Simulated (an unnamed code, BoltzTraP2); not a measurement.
## Band extrema and thermoelectric coefficients of HfC (invented, zincblende type)

Aim: where do the bands of HfC (invented, zincblende type) have their extrema, how heavy are electrons and holes, and what Seebeck coefficient follows?

Main program and level: unnamed code; DFT PBE, scalar-relativistic, plane waves, PAW.

## 1. The structure

The structure is cubic, space group F-43m (No. 216). The conventional cell has a = 5.681 Å, b = 5.681 Å, c = 5.681 Å, α = 90.00°, β = 90.00°, γ = 90.00°. Nearest to Hf lie 4 C at 2.46 Å. Nearest to C lie 4 Hf at 2.46 Å. Farther neighbours are not listed.

As a file:

```cif
data_structure
_symmetry_space_group_name_H-M 'P 1'
_symmetry_Int_Tables_number 1
_cell_length_a 4.0172
_cell_length_b 4.0172
_cell_length_c 4.0172
_cell_angle_alpha 60.000
_cell_angle_beta 60.000
_cell_angle_gamma 60.000
_cell_volume 45.84
loop_
_atom_site_label
_atom_site_type_symbol
_atom_site_fract_x
_atom_site_fract_y
_atom_site_fract_z
_atom_site_occupancy
Hf1 Hf 0.00000 0.00000 0.00000 1
C2 C 0.75000 0.75000 0.75000 1
```

## 2. A first look on a coarse mesh

A cheap first run: it tells metal from semiconductor and sets the mesh and the occupations of what follows.

File input.yaml:

```yaml
crystal:
  lattice:
    - [0.0, 2.84056, 2.84056]
    - [2.84056, 0.0, 2.84056]
    - [2.84056, 2.84056, 0.0]
  atoms:
    - { symbol: Hf, position: [0.0, 0.0, 0.0] }
    - { symbol: C, position: [0.75, 0.75, 0.75] }
kpoints:
  mp_grid: { grid: [6, 6, 6] }
hamiltonian:
  xc: pbe
scf:
  occupations: { method: gaussian, width: 0.1 }
output:
  forces: true
  stress: true
  eigenvalues: true
```

Command:

```sh
$ dft run input.yaml --threads 2 --pin off --max-ram 5120MiB --backend cpu --events-out ev --progress --plain --runs-dir out
```

Numbers of over 12 decimals in the logs are rounded to 6 here.

Output:

```text
Engine: dft, x86_64-unknown-linux-gnu
Pseudopotentials: kind: paw
Pseudopotential: Hf, paw, valence charge 26, recommended cutoff 420 eV (normal), Hf.paw
Pseudopotential: C, paw, valence charge 4, recommended cutoff 420 eV (normal), C.paw
Functional definition: PBE
  parameter kappa = 0.804
  parameter beta = 0.066725
  exchange = pbe_x(kappa = kappa, mu = beta*pi^2/3)
  correlation = pbe_c(beta = beta)
Crystal: 2 atoms, lattice volume = 45.840 Å³
Basis set: ecut = 420 eV, 893 PW (Γ), exchange–correlation on 54×54×54 points (8 copies of the dense FFT grid, shifted against one another)
Bands: 19, of which v1, the nominal top of the filled ones, is band 15 counted from 1 (14 counted from 0)
Symmetry: 24 space group operations
Space group: F-43m (ITA 216), of the structure as read, at distance tolerance 3.6e-5 Å
k-points: 16 of 216 (time reversal used)
Non-local potential: Hf, projectors of the file, l = 0: 3, l = 1: 2, l = 2: 2, l = 3: 3
Non-local potential: C, projectors of the file, l = 0: 2, l = 1: 2, l = 2: 1
PAW form: soft (Blöchl's): semilocal exchange-correlation on the pseudo side does not see the compensation charge
PAW one-centre angular grid: Hf, 590 points (default); XC on 64 Gauss nodes
PAW one-centre angular grid: C, 110 points (default); XC on 64 Gauss nodes
Initial density: superposition of atomic densities (neutral atoms: chi_scale 0, normalization atom), corrected by the library's trained network
Initial wavefunctions: pseudopotential atomic-orbital guess
Functional: x = pbe(κ = 0.804, μ = 0.219515), c = pbe(β = 0.066725)
SCF iter   1: F=—  HF=-15971.269831 eV  |F-HF|=—  |Δ(HF+E_count)|=         —  Δρ=6.47e-3  dr2=3.62e-2  ethr=1.77e-3  ⟨swp⟩=3.6  Hψ=1160  notcnv=0
preconditioner: auto → none  [insulator: Δε(μ)=0.783 eV  Ē_g=12.214 eV  σ=0.100 eV  W_gap=1.00  n_scr=14 (ndim 8)  ℏωp=25.7 eV  f_vac=0.021  D(μ)=0.00/eV (n_scr^D=0)  ε∞_Penn≈5.4]
SCF iter   2: F=—  HF=-15971.272046 eV  |F-HF|=—  |Δ(HF+E_count)|=   2.22e-3  Δρ=7.22e-3  dr2=3.77e-2  ethr=1.21e-4  ⟨swp⟩=2.0  Hψ=544  notcnv=0
SCF iter   3: F=—  HF=-15971.264727 eV  |F-HF|=—  |Δ(HF+E_count)|=   7.32e-3  Δρ=1.02e-3  dr2=7.15e-4  ethr=1.21e-4  ⟨swp⟩=2.0  Hψ=376  notcnv=0
SCF iter   4: F=—  HF=-15971.264941 eV  |F-HF|=—  |Δ(HF+E_count)|=   2.14e-4  Δρ=2.84e-4  dr2=3.90e-5  ethr=2.38e-6  ⟨swp⟩=2.1  Hψ=479  notcnv=0
SCF iter   5: F=—  HF=-15971.264949 eV  |F-HF|=—  |Δ(HF+E_count)|=   7.38e-6  Δρ=9.70e-5  dr2=3.29e-6  ethr=1.30e-7  ⟨swp⟩=2.0  Hψ=544  notcnv=0
SCF iter   6: F=—  HF=-15971.264951 eV  |F-HF|=—  |Δ(HF+E_count)|=   1.97e-6  Δρ=2.09e-5  dr2=2.12e-7  ethr=1.10e-8  ⟨swp⟩=2.1  Hψ=529  notcnv=0
SCF iter   7: F=-15971.264950 eV  HF=-15971.264950 eV  |F-HF|=3.65e-9  |Δ(HF+E_count)|=   7.33e-8  Δρ=3.33e-6  dr2=2.94e-9  ethr=3.33e-10  ⟨swp⟩=4.9  Hψ=1314  notcnv=0
SCF 1 converged in 7 iterations: F = -15971.264950 eV  dr2 = 2.94e-9
  greatest PAW one-centre occupation: 0.999 electrons in one spin orbital (limit 2), on the Hf atom at site 0 (counted from 0), in its partial waves of l = 0
SCF converged after 7 iterations
Free energy (F): -15971.264950 eV
Harris-Foulkes:  -15971.264950 eV  (|F-HF|=3.65e-9)
Internal energy: -15971.264950 eV  (E = F + TS)
E sigma→0 (E₀):  -15971.264950 eV
Entropy (-TS):   -0.000000 eV (-0.000 meV/atom)
Fermi energy:    9.570102 eV
--- Per-component energies (eV) ---
  E_band       = -228.089694
  E_kinetic    = 492.083568
  E_local      = -6687.200981  (includes V_loc(G=0)·N_el)
  E_nonlocal   = -1219.268226
  E_hartree    = 3039.685974
  E_xc         = -341.331380
  E_vxc        = -316.677747  (∫ρ·V_xc dr)
  E_paw        = -7022.969121  (= ΣΔE_a)
  E_vpaw       = 1423.603168  (= ΣTr[D̂ρ^β])
  E_aug_tail   = 0.000004  (compensation charges beyond the density's cutoff)
  E_ewald      = -4232.264789
  E_smearing   = -0.000000  (= −TS)
  E_closure    = -0.000000  (closes the sum)
  Σ components = -15971.264950   (vs F -15971.264950, Δ=0.00e0)
--- Forces (eV/Å), atoms counted from 1 ---
  atom   1  Hf    -0.00000000     0.00000000    -0.00000000
  atom   2  C      0.00000000    -0.00000000     0.00000000
  max |Σ_I F_I| component: 7.40e-17 eV/Å
--- Stress (GPa, compression-positive) ---
      -27.945238      -0.000000      -0.000000
        0.000000     -27.945238       0.000000
       -0.000000       0.000000     -27.945238
  P = ⅓ Tr σ = -27.9452 GPa (-279.452 kbar)
--- Band table (eV; the first three rows and the last of 16) ---
  k-point 0: bands = [... 11 lower, 0.1337, 7.9655, 7.9655, 7.9655, 11.2061, 11.9858, 11.9858, 16.0604]
  k-point 1: bands = [... 11 lower, 0.3672, 7.4234, 8.0956, 8.0956, 11.8554, 11.8554, 12.2634, 15.3237]
  k-point 2: bands = [... 11 lower, 0.8574, 6.9265, 8.2996, 8.2996, 11.9891, 11.9891, 13.0063, 14.2656]
  k-point 15: bands = [... 11 lower, 1.4358, 6.9983, 8.3220, 9.2162, 9.9158, 11.9448, 12.7463, 13.5755]
```

The job ended after 1.7 s (2 threads of Intel Xeon Platinum 8488C (Sapphire Rapids), shared host; peak memory 0.36 GiB).

This step gave:

| Property | Result |
| --- | --- |
| free energy | -15971.2650 eV |
| pressure | -27.95 GPa |
| energy per atom | -7985.6325 eV |
| volume per atom | 22.92 Å³ |
| VBM k | 0, -0.5, -0.5 |
| CBM k | 0.1667, -0.5, -0.3333 |
| gap on the ground-state mesh | 0.6919 eV |
| direct gap on the ground-state mesh | 0.6995 eV |

The cell starts stretched (-27.9 GPa), and the mesh shows a gap of 0.69 eV.

## 3. Rough relaxation

The start is far from rest, so a rough relaxation on the coarse mesh comes first.

input.yaml: that of step 2 with these lines changed.

```diff
@@ -18 +18,6 @@
   eigenvalues: true
+relax:
+  adjacent_minimum: "off"
+  f_tol: 0.05
+  max_steps: 80
+  cell: { stress_tol: 0.5 }
```

Output:

```text
[...]
Crystal: 2 atoms, lattice volume = 45.840 Å³
Basis set: ecut = 420 eV, 893 PW (Γ), exchange–correlation on 54×54×54 points (8 copies of the dense FFT grid, shifted against one another)
Bands: 19, of which v1, the nominal top of the filled ones, is band 15 counted from 1 (14 counted from 0)
Symmetry: 24 space group operations
[...]
k-points: 16 of 216 (time reversal used)
[...]
SCF iter   1: F=—  HF=-15971.269831 eV  |F-HF|=—  |Δ(HF+E_count)|=         —  Δρ=6.47e-3  dr2=3.62e-2  ethr=1.77e-3  ⟨swp⟩=3.6  Hψ=1160  notcnv=0
[...]
SCF iter   7: F=-15971.264950 eV  HF=-15971.264950 eV  |F-HF|=3.65e-9  |Δ(HF+E_count)|=   7.33e-8  Δρ=3.33e-6  dr2=2.94e-9  ethr=3.33e-10  ⟨swp⟩=4.9  Hψ=1314  notcnv=0
SCF 1 converged in 7 iterations: F = -15971.264950 eV  dr2 = 2.94e-9
[...]
relax step   1: F+E_penalty+E_count = -15971.26495045 eV  Δ(F+E_penalty+E_count) = +0.000e0 eV  max|allowed force component| = 2.591e-16 eV/Å  Δτ_max = 0.0000 Å  P = -27.945 GPa  Ω = 45.840 Å³  (7 SCF iters, dr2 threshold 1.00e-7 eV, accepted)
Crystal: 2 atoms, lattice volume = 39.457 Å³
Basis set: ecut = 420 eV, 749 PW (Γ), exchange–correlation on 54×54×54 points (8 copies of the dense FFT grid, shifted against one another)
[...]
iter 1 solved again at ethr=8.08e-4 eV; its pass at ethr=3.10e-3 eV (dr2=2.43e-1 eV) is discarded
[...]
SCF iter   7: F=-15972.282537 eV  HF=-15972.282537 eV  |F-HF|=1.16e-8  |Δ(HF+E_count)|=   9.09e-8  Δρ=4.07e-6  dr2=6.70e-9  ethr=5.64e-10  ⟨swp⟩=4.1  Hψ=1027  notcnv=0
SCF 2 converged in 7 iterations: F = -15972.282537 eV  dr2 = 6.70e-9
relax step   2: F+E_penalty+E_count = -15972.28253723 eV  Δ(F+E_penalty+E_count) = -1.018e0 eV  max|allowed force component| = 4.025e-16 eV/Å  Δτ_max = 0.0000 Å  P = -21.727 GPa  Ω = 39.457 Å³  energy of the carried Pulay correction = +4.883e-3 eV  (7 SCF iters, dr2 threshold 2.00e-7 eV, accepted)
Crystal: 2 atoms, lattice volume = 33.696 Å³
Basis set: ecut = 420 eV, 645 PW (Γ), exchange–correlation on 54×54×54 points (8 copies of the dense FFT grid, shifted against one another)
[...]
SCF iter   6: F=-15972.840005 eV  HF=-15972.840005 eV  |F-HF|=6.02e-8  |Δ(HF+E_count)|=   1.28e-6  Δρ=1.29e-5  dr2=5.22e-8  ethr=6.67e-10  ⟨swp⟩=5.4  Hψ=1473  notcnv=0
SCF 3 converged in 6 iterations: F = -15972.840005 eV  dr2 = 5.22e-8
relax step   3: F+E_penalty+E_count = -15972.84000542 eV  Δ(F+E_penalty+E_count) = -5.575e-1 eV  max|allowed force component| = 3.886e-16 eV/Å  Δτ_max = 0.0000 Å  P = -6.888 GPa  Ω = 33.696 Å³  energy of the carried Pulay correction = +9.966e-3 eV  (6 SCF iters, dr2 threshold 2.00e-7 eV, accepted)
[...]
relax step   4: F+E_penalty+E_count = -15972.87353881 eV  Δ(F+E_penalty+E_count) = -3.353e-2 eV  max|allowed force component| = 1.388e-16 eV/Å  Δτ_max = 0.0000 Å  P = +2.637 GPa  Ω = 31.563 Å³  energy of the carried Pulay correction = +1.204e-2 eV  (6 SCF iters, dr2 threshold 2.00e-7 eV, accepted)
[...]
relax step   5: F+E_penalty+E_count = -15972.87732567 eV  Δ(F+E_penalty+E_count) = -3.787e-3 eV  max|allowed force component| = 1.943e-16 eV/Å  Δτ_max = 0.0000 Å  P = +0.018 GPa  Ω = 32.089 Å³  energy of the carried Pulay correction = +1.152e-2 eV  (6 SCF iters, dr2 threshold 2.00e-7 eV, accepted)
Basis set: ecut = 420 eV, 609 PW (Γ), exchange–correlation on 48×48×48 points (8 copies of the dense FFT grid, shifted against one another)
[...]
SCF iter   6: F=-15972.873027 eV  HF=-15972.873027 eV  |F-HF|=1.42e-10  |Δ(HF+E_count)|=   1.57e-8  Δρ=8.88e-7  dr2=3.83e-11  ethr=6.67e-12  ⟨swp⟩=4.3  Hψ=1116  notcnv=0
SCF 6 converged in 6 iterations: F = -15972.873027 eV  dr2 = 3.83e-11
relax step   6: F+E_penalty+E_count = -15972.87302694 eV  Δ(F+E_penalty+E_count) = +4.299e-3 eV  max|allowed force component| = 1.758e-16 eV/Å  Δτ_max = 0.0000 Å  P = -0.117 GPa  Ω = 32.089 Å³  stress off target by 1.17e-1 GPa  SCF on the basis re-selected at this cell (its energy is not comparable with the rows above)  (6 SCF iters)
basis re-selected at this cell: Δ(F+E_penalty+E_count) = +4.299e-3 eV, ΔP = -0.134 GPa vs the last step (what re-selecting the basis moved, of the pressure what is left beyond the Pulay correction that the steps carried, after the strain that the cell walked since its last selection, with what the two solves' SCF thresholds leave and, on support functions, any second-order correction that the steps lacked; it is no measure of the basis error at this ecutwfc). The dense FFT grid was sized anew with the basis: this SCF ran on 24×24×24 points, the steps before it on 27×27×27, so part of this shift can come from that change (see relax.cell in the input reference). [rest of the remark cut]
SCF converged after 6 iterations
Free energy (F): -15972.873027 eV
[...]
Internal energy: -15972.872733 eV  (E = F + TS)
E sigma→0 (E₀):  -15972.872880 eV
Entropy (-TS):   -0.000294 eV (-0.147 meV/atom)
Fermi energy:    14.904135 eV
[...]
--- Stress (GPa, compression-positive) ---
       -0.116672      -0.000000      -0.000000
       -0.000000      -0.116672      -0.000000
       -0.000000       0.000000      -0.116672
  P = ⅓ Tr σ = -0.1167 GPa (-1.167 kbar)
--- Band table (eV; the first three rows and the last of 16) ---
  k-point 0: bands = [... 11 lower, 4.4525, 12.4890, 12.4890, 12.4890, 18.0371, 18.3384, 18.3384, 23.8619]
  k-point 1: bands = [... 11 lower, 4.7600, 11.9704, 12.6969, 12.6969, 18.0679, 18.0679, 19.1759, 23.2378]
  k-point 2: bands = [... 11 lower, 5.4785, 11.5934, 13.0035, 13.0035, 18.2889, 18.2889, 19.6702, 22.1863]
  k-point 15: bands = [... 11 lower, 6.4128, 11.3794, 13.4788, 14.7274, 15.0794, 18.3856, 19.7986, 20.9872]
--- Relaxed structure (5 steps of the walk, 5 accepted, 1 SCFs on fresh bases) ---
  F+E_penalty+E_count = -15972.87302694 eV   max|allowed force component| = 1.758e-16 eV/Å   (the final SCF, on the basis selected at the relaxed cell)
  cell:  # Å, volume = 32.0891 Å³
    - [0, 2.522178, 2.522178]
    - [2.522178, 0, 2.522178]
    - [2.522178, 2.522178, 0]
  atoms:
    - { symbol: Hf, position: [0, 0, 0] }
    - { symbol: C, position: [0.750000, 0.750000, 0.750000] }
```

It took 6.4 s on 2 threads; peak memory 0.37 GiB.

The steps of the relaxation:

```csv
step,energy less that of the first step (eV),largest force component (eV/Å),pressure (GPa),volume (Å³)
1,0.0000,0.0000,-27.95,45.84
2,-1.0176,0.0000,-21.73,39.46
3,-1.5751,0.0000,-6.89,33.70
4,-1.6086,0.0000,2.64,31.56
5,-1.6124,0.0000,0.02,32.09
6*,-1.6081,0.0000,-0.12,32.09
```

Relaxation steps marked * repeat the geometry before them on a plane-wave basis chosen anew for their cell, so energy and pressure can jump there.

The run keeps the 24 symmetry operations that it works with, so distortions that break them were not tested.

```csv
"conventional cell, symmetrised",before,after,change
a (Å),5.681,5.044,-11.2 %
b (Å),5.681,5.044,-11.2 %
c (Å),5.681,5.044,-11.2 %
volume (Å³/atom),22.92,16.04,-30.0 %
```

Final coordinates:

```xyz
2
Lattice="0.0000 2.5222 2.5222 2.5222 0.0000 2.5222 2.5222 2.5222 0.0000" Properties=species:S:1:pos:R:3 pbc="T T T"
Hf    0.0000    0.0000    0.0000
C     3.7833    3.7833    3.7833
```

Numbers from this step:

```
free energy                         : -15972.8730 eV
energy at zero smearing             : -15972.8729 eV
pressure                            : -0.1167 GPa
energy per atom                     : -7986.4364 eV
volume per atom                     : 16.04 Å³
VBM k                               : 0.1667, -0.5, -0.3333
gap on the ground-state mesh        : 0.3520 eV
direct gap on the ground-state mesh : 0.3520 eV
```

The relaxation ends with a pressure of -0.12 GPa.

## 4. Relaxation

Gaps and masses hang on the geometry, which is therefore relaxed at this level first.

File input.yaml:

```yaml
crystal:
  lattice:
    - [0.0, 2.522177984, 2.522177984]
    - [2.522177984, 0.0, 2.522177984]
    - [2.522177984, 2.522177984, 0.0]
  atoms:
    - { symbol: Hf, position: [0.0, 0.0, 0.0] }
    - { symbol: C, position: [0.75, 0.75, 0.75] }
kpoints:
  mp_grid: { grid: [12, 12, 12] }
hamiltonian:
  xc: pbe
scf:
  occupations: { method: gaussian, width: 0.02 }
output:
  forces: true
  stress: true
  eigenvalues: true
relax:
  adjacent_minimum: "off"
  f_tol: 0.005
  max_steps: 80
  cell: { stress_tol: 0.05 }
```

Output:

```text
[...]
Crystal: 2 atoms, lattice volume = 32.089 Å³
Basis set: ecut = 420 eV, 609 PW (Γ), exchange–correlation on 48×48×48 points (8 copies of the dense FFT grid, shifted against one another)
Bands: 19, of which v1, the nominal top of the filled ones, is band 15 counted from 1 (14 counted from 0)
Symmetry: 24 space group operations
[...]
k-points: 72 of 1728 (time reversal used)
[...]
k-point 71: bands = [... 11 lower, 6.4150, 11.9299, 12.7778, 14.7421, 15.0314, 18.2666, 19.8065, 21.1368]
--- Relaxed structure (1 steps of the walk, 1 accepted, 1 SCFs on fresh bases) ---
[...]
cell:  # Å, volume = 32.0891 Å³
    - [0.0, 2.522177984, 2.522177984]
    - [2.522177984, 0.0, 2.522177984]
    - [2.522177984, 2.522177984, 0.0]
  atoms:
    - { symbol: Hf, position: [0.0, 0.0, 0.0] }
    - { symbol: C, position: [0.75, 0.75, 0.75] }
[key lines of the parts left out:]
SCF converged after 6 iterations
Free energy (F): -15972.870821 eV
Fermi energy:    14.886743 eV
P = ⅓ Tr σ = -0.0111 GPa (-0.111 kbar)
```

It took 4.1 s on 2 threads; peak memory 0.43 GiB; 6 s of CPU time.

Little changed from the start: no atom moved by 0.005 Å and no cell edge by 0.1 %.

This step gave:

```yaml
free_energy: -15972.8708 eV
pressure: -0.01112 GPa
energy_per_atom: -7986.4354 eV
vbm_k: 0.25, -0.5, -0.25
cbm_k: 0.25, -0.5, -0.25
gap_on_the_ground_state_mesh: 0.2892 eV
direct_gap_on_the_ground_state_mesh: 0.2892 eV
```

[end of part 1 of 3]

[Launcher and loader lines and one remark on files are left out of these logs.]

[Logs are printed without paths, hosts, clocks, repeated set-up lines and the standing remarks that a program may print on its own settings, such as how far it seeks lower states.]

[Hosts, paths, dates, database ids (printed as entryN), source tags and the programs' standing remarks are cut or masked in the printed files.]
